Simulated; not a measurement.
## Ionisation potential and electron affinity of MoS2 (2H monolayer)

Aim: where the band edges of MoS2 (2H monolayer) lie below the vacuum, level by level.

Calculated with an electronic-structure code; density functionals and G0W0, plane waves, PAW, Coulomb interaction cut off across the vacuum.

This is a report of a sequence of runs, with most program output left out.

## Step 1: The starting structure

The cell holds 3 atoms: 1 Mo and 2 S. Its edges and angles: a = 3.117 Å, b = 3.117 Å, c = 29.500 Å, α = 90.0°, β = 90.0°, γ = 120.0°. Vacuum lies along c.

The structure was relaxed with PBEsol-D3(BJ). The runs that relaxed it are not among those shown. The default PAW set here is soft_2. Its files were made with PBE. The Coulomb interaction is cut off across the vacuum.

## Step 2: PBEsol, 9×9×1 mesh

The cheap functional maps the bands first; the places of the edges decide which points the dearer methods must see.

This step: DFT, PBEsol, plane waves, PAW.

File input.yaml:

```yaml
crystal:
  lattice:
    - [3.1166799325, 0.0, 0.0]
    - [-1.5583399662, 2.699123997, 0.0]
    - [0.0, 0.0, 29.5]
  atoms:
    - { symbol: Mo, position: [0.3333333333, 0.6666666667, 0.5] }
    - { symbol: S, position: [0.6666666667, 0.3333333333, 0.5530285341] }
    - { symbol: S, position: [0.6666666667, 0.3333333333, 0.4469714659] }
  periodic: [true, true, false]
kpoints:
  mp_grid: { grid: [9, 9, 1] }
  band_path:
    path:
      - [0, 0, 0]
      - [0.5, 0, 0]
      - [0.3333333333333, 0.3333333333333, 0]
      - [0, 0, 0]
    npoints: 10
hamiltonian:
  xc: pbesol
scf:
  occupations: { method: fermi_dirac, width: 0.02 }
  n_extra_bands: 5
output:
  eigenvalues: true
  write_density: true
  write_potential: true
  elf: true
  volumetric_format: npy
```

Command:

```bash
> dft run input.yaml --threads 3 --pin off --max-ram 92160MiB --backend cuda --events-out ev --progress --plain --runs-dir out --devices 1 --max-vram 13GiB
```

Wall time 6.3 s (1 × NVIDIA H100 80GB HBM3 (shared by 6 runs) with 3 threads of AMD EPYC 7R13 (Zen 3), shared host); peak memory 0.96 GiB.

This step gave:

| Item | Value |
| --- | --- |
| filled bands | 13 |
| gap | 1.896 eV |
| valence top at | K |
| conduction bottom at | K |
| least direct gap | 1.896 eV |
| cell height | 29.5 Å |
| thickness between outer atoms | 3.129 Å |
| ionisation potential (top face) | 5.936 eV |
| electron affinity (top face) | 4.039 eV |

The gap is direct, at (0.333, 0.333, 0.000).

Planar mean of the electrostatic potential energy against height above the sheet's middle:

| height above the sheet's middle (Å) | planar mean of the electrostatic potential energy (eV) |
| --- | --- |
| -5.0 | -0.00132 |
| -4.5 | -0.00570 |
| -4.0 | -0.0251 |
| -3.5 | -0.119 |
| -3.0 | -0.576 |
| -2.5 | -2.80 |
| -2.0 | -10.7 |
| -1.5 | -14.2 |
| -1.0 | -12.7 |
| -0.5 | -18.0 |
| 0.0 | -25.1 |
| 0.5 | -18.0 |
| 1.0 | -12.7 |
| 1.5 | -14.2 |
| 2.0 | -10.7 |
| 2.5 | -2.80 |
| 3.0 | -0.576 |
| 3.5 | -0.119 |
| 4.0 | -0.0251 |
| 4.5 | -0.00570 |
| 5.0 | -0.00132 |

## Step 3: HSE06, 9×9×1 mesh

The screened hybrid is the usual rung above semilocal functionals: a quarter of exact exchange, cut off beyond a few ångström.

This step: DFT, HSE06, plane waves, PAW.

File input.yaml:

```yaml
crystal:
  lattice:
    - [3.1166799325, 0.0, 0.0]
    - [-1.5583399662, 2.699123997, 0.0]
    - [0.0, 0.0, 29.5]
  atoms:
    - { symbol: Mo, position: [0.3333333333, 0.6666666667, 0.5] }
    - { symbol: S, position: [0.6666666667, 0.3333333333, 0.5530285341] }
    - { symbol: S, position: [0.6666666667, 0.3333333333, 0.4469714659] }
  periodic: [true, true, false]
kpoints:
  mp_grid: { grid: [9, 9, 1] }
  band_path:
    path: [[0.0, 0.0, 0.0], [0.5, 0.0, 0.0], [0.3333333333, 0.3333333333, 0.0]]
    npoints: 1
hamiltonian:
  xc: hse06
scf:
  occupations: { method: fixed }
  n_extra_bands: 5
output:
  eigenvalues: true
```

Wall time 14 s (1 × NVIDIA H100 80GB HBM3 (shared by 6 runs) with 3 threads); peak memory 1.6 GiB.

This step gave:

| Item | Value |
| --- | --- |
| gap | 2.394 eV |
| valence top at | K |
| conduction bottom at | K |
| least direct gap | 2.394 eV |
| cell height | 29.5 Å |
| thickness between outer atoms | 3.129 Å |
| ionisation potential (top face) | 6.319 eV |
| electron affinity (top face) | 3.925 eV |
| exact-exchange fraction | 0.25 |

The gap stands +0.50 eV against PBEsol.

## Step 4: G0W0@PBEsol, 212 bands, 9×9×1 mesh

Now the one-shot GW correction: screening in the RPA, then the self-energy of the levels asked for.

This step: G0W0 on PBEsol, plane waves, PAW.

Changes to input.yaml since step 3:

```diff
@@ -12,11 +12,11 @@
   mp_grid: { grid: [9, 9, 1] }
-  band_path:
-    path: [[0.0, 0.0, 0.0], [0.5, 0.0, 0.0], [0.3333333333, 0.3333333333, 0.0]]
-    npoints: 1
 hamiltonian:
-  xc: hse06
+  xc: pbesol
 scf:
   occupations: { method: fixed }
-  n_extra_bands: 5
-output:
-  eigenvalues: true
+gw:
+  n_empty_bands: 199
+  ecut_chi: 50
+  qp_bands: [v2, c2]
+  qp_kpoints: band_edges
+  screening: { model: contour_deformation }
```

Run time: 19 s. Hardware: 1 × NVIDIA H100 80GB HBM3 (shared by 6 runs) with 3 threads; peak memory 1.4 GiB; 29 s of CPU time.

Numbers from this step:

```
bands summed                                 : 212
plane waves in the screening matrix          : 197
G0W0 gap on the mesh                         : 2.624 eV
k of the valence top                         : 0.3333, 0.3333, 0
k of the conduction bottom                   : 0.1111, 0.2222, 0
starting gap on the mesh                     : 1.896 eV
least direct G0W0 gap on the computed points : 2.690 eV
```

The gap on the mesh goes from 1.90 eV to 2.62 eV, a correction of +0.73 eV, though a band edge has moved to another state.

## Step 5: G0W0@PBEsol, 494 bands, 9×9×1 mesh

Another rung: the empty bands reach about as high as the screening cutoff, so the two stay in balance.

Changes to input.yaml since step 4:

```diff
@@ -16,5 +16,6 @@
   occupations: { method: fixed }
+  convergence: { dr2_threshold: 1.0e-10 }
 gw:
-  n_empty_bands: 199
-  ecut_chi: 50
+  n_empty_bands: 481
+  ecut_chi: 90.0
   qp_bands: [v2, c2]
```

Wall time 60 s (1 × NVIDIA H100 80GB HBM3 (shared by 6 runs) with 3 threads); peak memory 2.1 GiB.

Numbers from this step:

```
bands summed                                 : 494
plane waves in the screening matrix          : 519
G0W0 gap on the mesh                         : 2.649 eV
k of the valence top                         : 0.3333, 0.3333, 0
k of the conduction bottom                   : 0.1111, 0.2222, 0
starting gap on the mesh                     : 1.896 eV
least direct G0W0 gap on the computed points : 2.676 eV
```

Against the run with 9×9×1 mesh, 199 empty bands, screening to 50 eV, the gap moves by +0.03 eV.

## Step 6: Edges on one scale

Energies in eV below the vacuum level of the top face. Times are wall times on 1 × NVIDIA H100 80GB HBM3 (shared by 6 runs) with 3 threads of AMD EPYC 7R13 (Zen 3), shared host, good to a factor of about two.

| level | mesh | ionisation potential | electron affinity | difference | time |
| --- | --- | --- | --- | --- | --- |
| PBEsol | 9×9×1 | 5.94 | 4.04 | 1.90 | 6.3 s |
| HSE06 | 9×9×1 | 6.32 | 3.92 | 2.39 | 14 s |
| G0W0@PBEsol, 212 bands | 9×9×1 | 5.64 | 3.02 | 2.62 | 19 s |
| G0W0@PBEsol, 494 bands | 9×9×1 | 5.93 | 3.28 | 2.65 | 60 s |

## Step 7: Results

| Quantity | Value |
| --- | --- |
| PBEsol | IP 5.94 eV, EA 4.04 eV |
| HSE06 | IP 6.32 eV, EA 3.92 eV |
| G0W0@PBEsol, 494 bands (short of the band limit) | IP 5.93 eV, EA 3.28 eV |
| estimated G0W0 limit | IP 6.14 eV, EA 3.47 eV |
| known limits | not at the basis limit; coarse mesh for a sheet; no spin-orbit coupling |

**Reading.** From 212 to 494 bands the ionisation potential grows by +0.29 eV while the gap changes by +0.03 eV. A line in one over the bands estimates limits of 6.14 eV and 3.47 eV. Absolute G0W0 levels, the valence edge above all, usually converge more slowly with bands than the gap, and all values hold for this one mesh. The mesh in the plane is coarse for a sheet; gap and any exciton binding can still move on denser ones. The many-body steps are scalar-relativistic: spin-orbit coupling is not in them.

[Paths, hosts, dates, memory and timing lines, banners, echoed tables and standing remarks are left out of the program output.]

[Logs are printed without paths, hosts, clocks, repeated set-up lines and the standing remarks that a program may print on its own settings, such as how far it seeks lower states.]

[Runs of the session that timed out or met a known fault of the program may be left out.]

[Cells called generated may have been cut or substituted from an entry of the Crystallography Open Database or the Materials Project.]

[Hosts, paths, dates, database ids (printed as entryN), source tags and the programs' standing remarks are cut or masked in the printed files.]
